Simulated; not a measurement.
# Magnetoresistance across the layers: Cu(110) / 4 Ni(110) / 4 Cu(110) / 4 Ni(110) / Cu(110)

Aim: conductance with parallel and antiparallel films against the spacer's thickness, first Cu(110) / 4 Ni(110) / 4 Cu(110) / 4 Ni(110) / Cu(110).

Method: plane-wave DFT, PBE, PAW files, collinear spin; ballistic transport by layer matching (Landauer), zero bias; PAW set soft_1.

In doubt: warnings of the run leave room for a lower electronic state, so energies may not be the lowest and differences between runs may mislead.

## (1) Set-up

The cell holds 24 atoms: 16 Cu and 8 Ni. Its edges and angles: a = 2.556 Å, b = 3.615 Å, c = 29.921 Å, α = 90.0°, β = 90.0°, γ = 90.0°. It derives from Cu and Ni. Regions: lead, 12 atoms (12 Cu); films, 12 atoms (8 Ni and 4 Cu). The structure is stacked along c, and the current runs across the ab planes.

## (2) Parallel, 4-layer spacer

Two magnetic films with parallel starting moments sit in the lead. A narrow smearing and a dense mesh are used since the coupling energy is a small difference of large numbers. Energies from -0.27 to 0.27 eV in steps of 0.036 eV cover the slope of the Fermi function at 300 K, so the program can form a conductance.

File input.yaml:

```yaml
crystal:
  lattice:
    - [2.5561627297, 0.0, 0.0]
    - [0.0, 3.61496, 0.0]
    - [0.0, 0.0, 29.92138932]
  atoms:
    - { symbol: Cu, position: [0.0, 0.0, 0.0213573199] }
    - { symbol: Cu, position: [0.5, 0.5, 0.0640719596] }
    - { symbol: Cu, position: [0.0, 0.0, 0.1067865993] }
    - { symbol: Cu, position: [0.5, 0.5, 0.149501239] }
    - { symbol: Cu, position: [0.0, 0.0, 0.1922158788] }
    - { symbol: Cu, position: [0.5, 0.5, 0.2349305185] }
    - { symbol: Ni, position: [0.0, 0.0, 0.2760731986], spin: 1.0 }
    - { symbol: Ni, position: [0.5, 0.5, 0.3156439192], spin: 1.0 }
    - { symbol: Ni, position: [0.0, 0.0, 0.3552146397], spin: 1.0 }
    - { symbol: Ni, position: [0.5, 0.5, 0.3947853603], spin: 1.0 }
    - { symbol: Cu, position: [0.0, 0.0, 0.4359280404] }
    - { symbol: Cu, position: [0.5, 0.5, 0.4786426801] }
    - { symbol: Cu, position: [0.0, 0.0, 0.5213573199] }
    - { symbol: Cu, position: [0.5, 0.5, 0.5640719596] }
    - { symbol: Ni, position: [0.0, 0.0, 0.6052146397], spin: 1.0 }
    - { symbol: Ni, position: [0.5, 0.5, 0.6447853603], spin: 1.0 }
    - { symbol: Ni, position: [0.0, 0.0, 0.6843560808], spin: 1.0 }
    - { symbol: Ni, position: [0.5, 0.5, 0.7239268014], spin: 1.0 }
    - { symbol: Cu, position: [0.0, 0.0, 0.7650694815] }
    - { symbol: Cu, position: [0.5, 0.5, 0.8077841212] }
    - { symbol: Cu, position: [0.0, 0.0, 0.850498761] }
    - { symbol: Cu, position: [0.5, 0.5, 0.8932134007] }
    - { symbol: Cu, position: [0.0, 0.0, 0.9359280404] }
    - { symbol: Cu, position: [0.5, 0.5, 0.9786426801] }
magnetization:
  spin_polarized: true
kpoints:
  mp_grid: { grid: [16, 12, 1] }
hamiltonian:
  xc: pbe
  pseudopotentials: { kind: paw, paw: { folder: soft_1 } }
scf:
  occupations: { method: fermi_dirac, width: 0.05 }
output:
  transmission:
    leads: [[0, 1]]
    kmesh: [18, 14]
    e_range: [-0.27, 0.27]
    de: 0.036
  write_potential: true
  write_density: true
  volumetric_format: npy
```

Started as:

```bash
> dft run input.yaml --threads 8 --pin off --max-ram 15360MiB --backend cpu --events-out ev --progress --plain --runs-dir out
```

Numbers of over 12 decimals in the logs are rounded to 6 here.

Log:

```text
Engine: dft, x86_64-unknown-linux-gnu
Pseudopotentials: kind: paw
Pseudopotential: Cu, paw, valence charge 19, recommended cutoff 420 eV (normal), soft_1/Cu.paw
Pseudopotential: Ni, paw, valence charge 18, recommended cutoff 420 eV (normal), soft_1/Ni.paw
Functional definition: PBE
  parameter kappa = 0.804
  parameter beta = 0.066725
  exchange = pbe_x(kappa = kappa, mu = beta*pi^2/3)
  correlation = pbe_c(beta = beta)
Crystal: 24 atoms, lattice volume = 276.486 Å³
Basis set: ecut = 420 eV, 5427 PW (Γ)
Bands: 274, of which v1, the nominal top of the filled ones, is band 224 counted from 1 (223 counted from 0)
Symmetry: 8 space group operations
Space group: Pmmn (ITA 59), of the structure as read, at distance tolerance 6.5e-5 Å
Magnetic group: BNS 59.405 (UNI 503), of the structure as read, at distance tolerance 6.5e-5 Å
k-points: 63 of 192
Non-local potential: Cu, projectors of the file, l = 0: 3, l = 1: 2, l = 2: 3, l = 3: 1
Non-local potential: Ni, projectors of the file, l = 0: 3, l = 1: 2, l = 2: 3, l = 3: 1
PAW form: soft (Blöchl's): semilocal exchange-correlation on the pseudo side does not see the compensation charge
PAW one-centre angular grid: Cu, 590 points (default); XC on 64 Gauss nodes
PAW one-centre angular grid: Ni, 590 points (default); XC on 64 Gauss nodes
Initial density: superposition of atomic densities (chi_scale 0.1, normalization cell)
Starting moments: Σ|m| = 8 μB on 8 of 24 sites
Initial wavefunctions: pseudopotential atomic-orbital guess
Functional: x = pbe(κ = 0.804, μ = 0.219515), c = pbe(β = 0.066725)
SCF iter   1: F=—  HF=-152728.013728 eV  |F-HF|=—  |Δ(HF+E_count)|=         —  Δρ=1.97e-1 (↑1.69e-1 ↓1.97e-1)  dr2=8.27e2  dr2_m=1.26e1  M=0.919 μB ∫|m|=1.115 μB  β_m=0.30  ethr=3.10e-3  ⟨swp⟩=4.5  Hψ=105588  notcnv=0  defer=803
Mixer restart at iter 1: flushing history
preconditioner: auto → Kerker (q_TF=auto, 2.957 Å⁻¹)  [metal: Δε(μ)=0.002 eV  Ē_g=8.937 eV  σ=0.050 eV  W_gap=0.01  n_scr=104 (ndim 8)  ℏωp=35.7 eV  f_vac=0.000  D(μ)=31.32/eV (n_scr^D=440)]
spin=Collinear: Kerker preconditioning applied to the charge; magnetization (m = ρ↑ − ρ↓) channel mixes plain (no charge-response kernel on spin).
SCF iter   2: F=—  HF=-152725.393474 eV  |F-HF|=—  |Δ(HF+E_count)|=    2.62e0  Δρ=3.92e-2 (↑3.92e-2 ↓2.60e-2)  dr2=7.09e1  dr2_m=1.10e0  M=3.272 μB ∫|m|=3.704 μB  β_m=0.30  ethr=3.10e-3  ⟨swp⟩=3.4  Hψ=72820  notcnv=0  defer=4402
SCF iter   3: F=—  HF=-152721.009320 eV  |F-HF|=—  |Δ(HF+E_count)|=    4.38e0  Δρ=6.94e-2 (↑4.08e-2 ↓6.94e-2)  dr2=2.14e2  dr2_m=3.40e0  M=1.347 μB ∫|m|=1.645 μB  β_m=0.16  ethr=3.10e-3  ⟨swp⟩=2.0  Hψ=54089  notcnv=0  defer=4645  recentre
SCF iter   4: F=—  HF=-152722.401611 eV  |F-HF|=—  |Δ(HF+E_count)|=    1.39e0  Δρ=2.42e-2 (↑2.42e-2 ↓2.37e-2)  dr2=8.30e1  dr2_m=7.95e-1  M=2.178 μB ∫|m|=2.540 μB  β_m=0.29  ethr=3.10e-3  ⟨swp⟩=2.7  Hψ=53455  notcnv=0  defer=4594
SCF iter   5: F=—  HF=-152720.735377 eV  |F-HF|=—  |Δ(HF+E_count)|=    1.67e0  Δρ=1.31e-2 (↑1.06e-2 ↓1.31e-2)  dr2=5.34e1  dr2_m=4.92e-2  M=1.658 μB ∫|m|=2.011 μB  β_m=0.29  ethr=3.10e-3  ⟨swp⟩=2.1  Hψ=49760  notcnv=0  defer=4609
SCF iter   6: F=—  HF=-152720.622964 eV  |F-HF|=—  |Δ(HF+E_count)|=   1.12e-1  Δρ=1.38e-2 (↑9.56e-3 ↓1.38e-2)  dr2=6.81e0  dr2_m=1.60e-1  M=2.895 μB ∫|m|=3.366 μB  β_m=0.30  ethr=3.10e-3  ⟨swp⟩=2.0  Hψ=37345  notcnv=0  defer=4627
SCF iter   7: F=—  HF=-152720.491878 eV  |F-HF|=—  |Δ(HF+E_count)|=   1.31e-1  Δρ=1.18e-2 (↑6.98e-3 ↓1.18e-2)  dr2=2.47e0  dr2_m=1.65e-1  M=3.256 μB ∫|m|=3.799 μB  β_m=0.39  ethr=1.52e-3  ⟨swp⟩=2.0  Hψ=39518  notcnv=0  defer=4643
SCF iter   8: F=—  HF=-152720.407576 eV  |F-HF|=—  |Δ(HF+E_count)|=   8.43e-2  Δρ=4.55e-3 (↑4.55e-3 ↓3.49e-3)  dr2=2.17e-1  dr2_m=1.85e-2  M=3.553 μB ∫|m|=4.252 μB  β_m=0.39  ethr=5.51e-4  ⟨swp⟩=2.0  Hψ=35745  notcnv=0  defer=4649
SCF iter   9: F=—  HF=-152720.395756 eV  |F-HF|=—  |Δ(HF+E_count)|=   1.18e-2  Δρ=2.85e-3 (↑2.85e-3 ↓1.81e-3)  dr2=2.58e-1  dr2_m=2.34e-3  M=3.591 μB ∫|m|=4.334 μB  β_m=0.39  ethr=4.84e-5  ⟨swp⟩=2.0  Hψ=49666  notcnv=0  defer=4636
[...]
SCF iter  15: F=—  HF=-152720.397988 eV  |F-HF|=—  |Δ(HF+E_count)|=   1.00e-5  Δρ=1.35e-4 (↑1.32e-4 ↓1.35e-4)  dr2=1.47e-4  dr2_m=1.51e-7  M=3.715 μB ∫|m|=4.497 μB  β_m=0.55  ethr=3.83e-8  ⟨swp⟩=2.1  Hψ=61119  notcnv=0  defer=4606
SCF iter  16: F=—  HF=-152720.397984 eV  |F-HF|=—  |Δ(HF+E_count)|=   4.31e-6  Δρ=1.00e-4 (↑9.76e-5 ↓1.00e-4)  dr2=1.12e-4  dr2_m=4.02e-7  M=3.714 μB ∫|m|=4.496 μB  β_m=0.42  ethr=3.28e-8  ⟨swp⟩=2.0  Hψ=61152  notcnv=0  defer=4606
SCF iter  17: F=—  HF=-152720.397974 eV  |F-HF|=—  |Δ(HF+E_count)|=   1.01e-5  Δρ=3.13e-5 (↑3.08e-5 ↓3.13e-5)  dr2=1.03e-5  dr2_m=3.49e-8  M=3.715 μB ∫|m|=4.497 μB  β_m=0.71  ethr=2.49e-8  ⟨swp⟩=1.9  Hψ=37751  notcnv=0  defer=4606
SCF iter  18: F=—  HF=-152720.397975 eV  |F-HF|=—  |Δ(HF+E_count)|=   1.61e-6  Δρ=2.94e-5 (↑2.49e-5 ↓2.94e-5)  dr2=1.05e-5  dr2_m=7.99e-8  M=3.716 μB ∫|m|=4.498 μB  β_m=0.57  ethr=2.29e-9  ⟨swp⟩=2.0  Hψ=60137  notcnv=0  defer=4606
SCF iter  19: F=—  HF=-152720.397974 eV  |F-HF|=—  |Δ(HF+E_count)|=   1.09e-6  Δρ=1.10e-5 (↑8.65e-6 ↓1.10e-5)  dr2=1.73e-6  dr2_m=2.54e-8  M=3.716 μB ∫|m|=4.498 μB  β_m=0.55  ethr=2.29e-9  ⟨swp⟩=2.0  Hψ=45401  notcnv=0  defer=4606
SCF iter  20: F=—  HF=-152720.397974 eV  |F-HF|=—  |Δ(HF+E_count)|=   4.51e-8  Δρ=9.60e-6 (↑8.01e-6 ↓9.60e-6)  dr2=1.07e-6  dr2_m=1.15e-8  M=3.716 μB ∫|m|=4.498 μB  β_m=0.45  ethr=3.86e-10  ⟨swp⟩=2.0  Hψ=48720  notcnv=0  defer=4606
SCF iter  21: F=—  HF=-152720.397974 eV  |F-HF|=—  |Δ(HF+E_count)|=   9.95e-8  Δρ=3.46e-6 (↑2.17e-6 ↓3.46e-6)  dr2=4.23e-7  dr2_m=5.29e-9  M=3.716 μB ∫|m|=4.498 μB  β_m=0.51  ethr=2.39e-10  ⟨swp⟩=2.2  Hψ=48500  notcnv=0  defer=4606
SCF iter  22: F=—  HF=-152720.397974 eV  |F-HF|=—  |Δ(HF+E_count)|=   1.28e-9  Δρ=4.08e-6 (↑2.07e-6 ↓4.08e-6)  dr2=2.32e-7  dr2_m=4.76e-9  M=3.716 μB ∫|m|=4.498 μB  β_m=0.46  ethr=9.43e-11  ⟨swp⟩=1.0  Hψ=34524  notcnv=0  defer=4606
SCF iter  23: F=—  HF=-152720.397974 eV  |F-HF|=—  |Δ(HF+E_count)|=   5.97e-9  Δρ=3.17e-6 (↑1.54e-6 ↓3.17e-6)  dr2=1.19e-7  dr2_m=2.32e-9  M=3.716 μB ∫|m|=4.498 μB  β_m=0.40  ethr=5.18e-11  ⟨swp⟩=1.0  Hψ=34524  notcnv=0  defer=4606
SCF iter  24: F=-152720.397974 eV  HF=-152720.397974 eV  |F-HF|=2.32e-8  |Δ(HF+E_count)|=   3.93e-9  Δρ=2.37e-6 (↑8.68e-7 ↓2.37e-6)  dr2=2.70e-8  dr2_m=1.95e-9  M=3.716 μB ∫|m|=4.498 μB  ethr=2.23e-11  ⟨swp⟩=8.8  Hψ=130446  notcnv=0
SCF 1 converged in 24 iterations: F = -152720.397974 eV  dr2 = 2.70e-8
  greatest PAW one-centre occupation: 1.001 electrons in one spin orbital (limit 2), on the Ni atom at site 17 (counted from 0), in its partial waves of l = 1
WARN: an SCF from antiferromagnetic starting moments (0.00, 0.00, 0.00, 0.00, 0.00, 0.00, -1.00, -1.00, -1.00, -1.00, 0.00, 0.00, 0.00, 0.00, 1.00, 1.00, 1.00, 1.00, 0.00, 0.00, 0.00, 0.00, 0.00, 0.00 Bohr magnetons, atom by atom) was not made, by what the run has read of turns of its moments that order reads lower: the deck asks for what bars it, or types moments that do (magnetization.spin_polarized, in the input r [...]
transmission: 704 of 7040 steps passed
transmission: 1408 of 7040 steps passed
[...]
transmission: 7040 of 7040 steps passed
SCF converged after 24 iterations
Magnetization: 3.7157 μB (225.8578 up, 222.1422 down)
Absolute magnetization: 4.5139 μB (∫|ρ↑−ρ↓|, with the PAW one-centre terms)
Spin contamination: 0.1765 ħ² per cell (⟨S²⟩ above its minimum at these occupations)
Per-site moments (μB) at R_I (Å): [(-0.0014772, 1.054417), (-0.0016693, 1.054417), (-0.00105267, 1.054417), (-0.00331811, 1.054417), (-0.00456361, 1.035015), (0.00317955, 0.996211), (0.417817, 0.976809), (0.599879, 0.976809), (0.593697, 0.976809), (0.410908, 0.976809), (0.000877518, 0.996211), (-0.00839604, 1.035015), (-0.00839604, 1.035015), (0.000877518, 0.996211), (0.410908, 0.976809), (0.593697, 0.976809), (0.599879, 0.976809), (0.417817, 0.976809), (0.00317955, 0.996211), (-0.00456361, 1.035015), (-0.00331811, 1.054417), (-0.00105267, 1.054417), (-0.0016693, 1.054417), (-0.0014772, 1.054417)]
Free energy (F): -152720.397974 eV
Harris-Foulkes:  -152720.397974 eV  (|F-HF|=2.32e-8)
Internal energy: -152720.240631 eV  (E = F + TS)
E sigma→0 (E₀):  -152720.319302 eV
Entropy (-TS):   -0.157343 eV (-6.556 meV/atom)
Fermi energy:    16.747123 eV
--- Per-component energies (eV) ---
  E_band       = -8196.213948
  E_kinetic    = 6904.398591
  E_local      = -94160.705077  (includes V_loc(G=0)·N_el)
  E_nonlocal   = 13293.649932
  E_hartree    = 42501.559462
  E_xc         = -2006.800595
  E_vxc        = -2590.364172  (∫ρ·V_xc dr)
  E_paw        = -42289.476547  (= ΣΔE_a)
  E_vpaw       = -16646.334278  (= ΣTr[D̂ρ^β])
  E_aug_tail   = 0.022945  (compensation charges beyond the density's cutoff)
  E_ewald      = -76962.889342
  E_smearing   = -0.157343  (= −TS)
  E_closure    = -0.000000  (closes the sum)
  Σ components = -152720.397974   (vs F -152720.397974, Δ=0.00e0)
--- Band table (eV; the first three rows and the last of 126) ---
  k-point 0 ↑: bands = [... 220 lower, 16.0615, 16.0627, 16.1819, 16.1943, 16.3083, 16.3531, 16.3533, 17.1255, ... 46 higher]
  k-point 1 ↑: bands = [... 220 lower, 16.0380, 16.0421, 16.2150, 16.2206, 16.2881, 16.3301, 16.3315, 17.1093, ... 46 higher]
  k-point 2 ↑: bands = [... 220 lower, 16.0154, 16.0256, 16.2261, 16.2605, 16.2614, 16.2763, 16.2801, 16.7902, ... 46 higher]
  k-point 62 ↓: bands = [... 220 lower, 16.9314, 16.9314, 17.9319, 17.9319, 18.1483, 18.1483, 19.3209, 19.3209, ... 46 higher]
--- Transmission ---
  basis      : 85 plane waves across, 44 finite elements along
  points     : 80, standing for a mesh of 18 x 14
  filling    : by the input's occupations and mesh, since the crystals that have channels conduct as metals do. If one of these is a semiconductor, that mesh has misplaced its level
  energies   : 16 from -0.270000 to 0.270000 eV about the Fermi level, 0.036000 eV apart; the leads are filled to 0.000000 eV, and channels, transmission and decay are at 0.018000 eV
  crystal 0  : Cu2, at the sites [0, 1], period 2.5562 Å, over 15.34 Å; its Hamiltonian steps by up to 7.7 meV
    offset         : up to 0.0000 Å between an atom of the period and one for which it stands
    filled         : 19.4 meV under the level at which it is neutral
    channels       : 1.369048e0 up, 1.369048e0 down
    conductance    : 1.1432e15 S/m² at 300 K; may be off by some 0.0 % by where its bands' edges are placed, 7.5 % from the k-mesh, 0.0 % from the distance to neutral
    slowest decay  : 0.1410 /Å at (0.0556, 0.4286)
  junction   : crystal 0 to crystal 0, -0.00 to 27.37 Å
    transmission   : 1.071279e0 up, 6.735464e-1 down
    conductance    : 7.1945e14 S/m² at 300 K (7.4113e14 on every other point, 7.2052e14 on every other energy)
    error estimate : 0.1 % from the energy spacing and 0.4 % from band edges of the leads and from resonances (wavevectors taken as independent; lower de), 9.3 % from the k-mesh, 805.2 % from the steps of its leads' Hamiltonians or their offsets (lay more layers), 2.0 % from the distance to neutral
    resistance     : 3.9748e-4 Ω µm² beyond half of each lead's own
```

Run time: 11 min. Hardware: 8 threads of Intel Xeon at 2.70GHz, shared host; peak memory 7.6 GiB.

The column dr2 measures how far the density is from self-consistency, as an energy; F and HF (Harris–Foulkes) agree once it is small.

Numbers from this step:

- free energy: -152720.3980 eV
- energy at zero smearing: -152720.3193 eV
- Fermi energy: 16.75 eV
- magnetization: 3.716 μB
- absolute magnetization: 4.514 μB
- cell area: 9.240 Å²
- step of the lead's potential: 7.7 meV
- ballistic conductance of the lead: 1.14e15 S/m²
- estimated errors of the lead's conductance: 0, 7.5, 0 % (band edges, k-mesh, distance from neutral)
- lead conductance per cell: 1.363 G₀
- conductance of the junction: 7.19e14 S/m²
- junction conductance per cell: 0.8580 G₀
- estimated errors of the junction's conductance: 0.1, 0.4, 9.3, 805.2, 2 % (energy step, band edges, k-mesh, leads' steps, distance from neutral)
- area resistance that the stack adds (contact term taken off, spin by spin): 0.3975 fΩ m²

Per spin. Transmission, zone mean against energy, zero at the Fermi level:

```tsv
energy (eV)	T up	T down
-0.270	0.955	0.493
-0.234	0.981	0.492
-0.198	0.978	0.483
-0.162	0.993	0.496
-0.126	1.01	0.501
-0.090	1.02	0.545
-0.054	1.04	0.599
-0.018	1.05	0.619
0.018	1.07	0.674
0.054	1.08	0.732
0.090	1.11	0.796
0.126	1.13	0.815
0.162	1.13	0.803
0.198	1.13	0.830
0.234	1.14	0.829
0.270	1.15	0.862
```

Per spin. Open channels, zone mean against energy, zero at the Fermi level:

```tsv
energy (eV)	lead up	lead down
-0.270	1.37	1.35
-0.234	1.37	1.37
-0.198	1.35	1.35
-0.162	1.35	1.35
-0.126	1.35	1.35
-0.090	1.35	1.35
-0.054	1.35	1.35
-0.018	1.37	1.37
0.018	1.37	1.37
0.054	1.35	1.35
0.090	1.37	1.37
0.126	1.37	1.37
0.162	1.37	1.37
0.198	1.41	1.41
0.234	1.41	1.41
0.270	1.41	1.41
```

Transmission over k1 and k2. At -0.0180 eV from the Fermi level (the log's summary may quote the solved energy on the other side of it), spin up.

Ten even steps from '0' (0.00) to '9' (2.00):
```
943688890009888634
244445799999754444
044444589998544444
004444446964444440
005444444444444450
004444444444444440
004444444444444440
004444444444444440
005444444444444450
004444446964444440
044444589998544444
244445799999754444
943688890009888634
999999730003799999
```
Columns: k1 (b1) from -0.5 to 0.444; rows upwards: k2 (b2) from -0.5 to 0.429.

Open channels over k1 and k2. At -0.0180 eV from the Fermi level (the log's summary may quote the solved energy on the other side of it), spin up.

Ten even steps from '_' (0.00) to '@' (2.00):
```
@@@@@@@@@@@@@@@@______@@@@@@@@@@@@@@
@@++++++@@@@@@@@@@@@@@@@@@@@@@++++++
@@++++++++++@@@@@@@@@@@@@@++++++++++
@@++++++++++++@@@@@@@@@@++++++++++++
@@++++++++++++++++++++++++++++++++++
@@++++++++++++++++++++++++++++++++++
@@++++++++++++++++++++++++++++++++++
@@++++++++++++++++++++++++++++++++++
@@++++++++++++++++++++++++++++++++++
@@++++++++++++@@@@@@@@@@++++++++++++
@@++++++++++@@@@@@@@@@@@@@++++++++++
@@++++++@@@@@@@@@@@@@@@@@@@@@@++++++
@@@@@@@@@@@@@@@@______@@@@@@@@@@@@@@
@@@@@@@@@@@@@@@@______@@@@@@@@@@@@@@
```
Columns: k1 (b1) from -0.5 to 0.444; rows upwards: k2 (b2) from -0.5 to 0.429.

The lead's potential steps by 7.7 meV from period to period, small in itself. The program estimates the junction's conductance to 9.3 % from the k-mesh, 2 % from the leads' distance from neutral and 805 % from their steps; more lead layers would test the latter.

By hand: 1/G − 1/G_lead = 1/0.7195 − 1/1.143 = 0.515 fΩ m² with G in 10¹⁵ S/m²; the program, which takes the two spins apart, gives 0.397.

(Part 1 of 3 ends here.)

[Logs are printed without paths, hosts, clocks, repeated set-up lines and the standing remarks that a program may print on its own settings, such as how far it seeks lower states.]

[Hosts, paths, dates, database ids (printed as entryN), source tags and the programs' standing remarks are cut or masked in the printed files.]
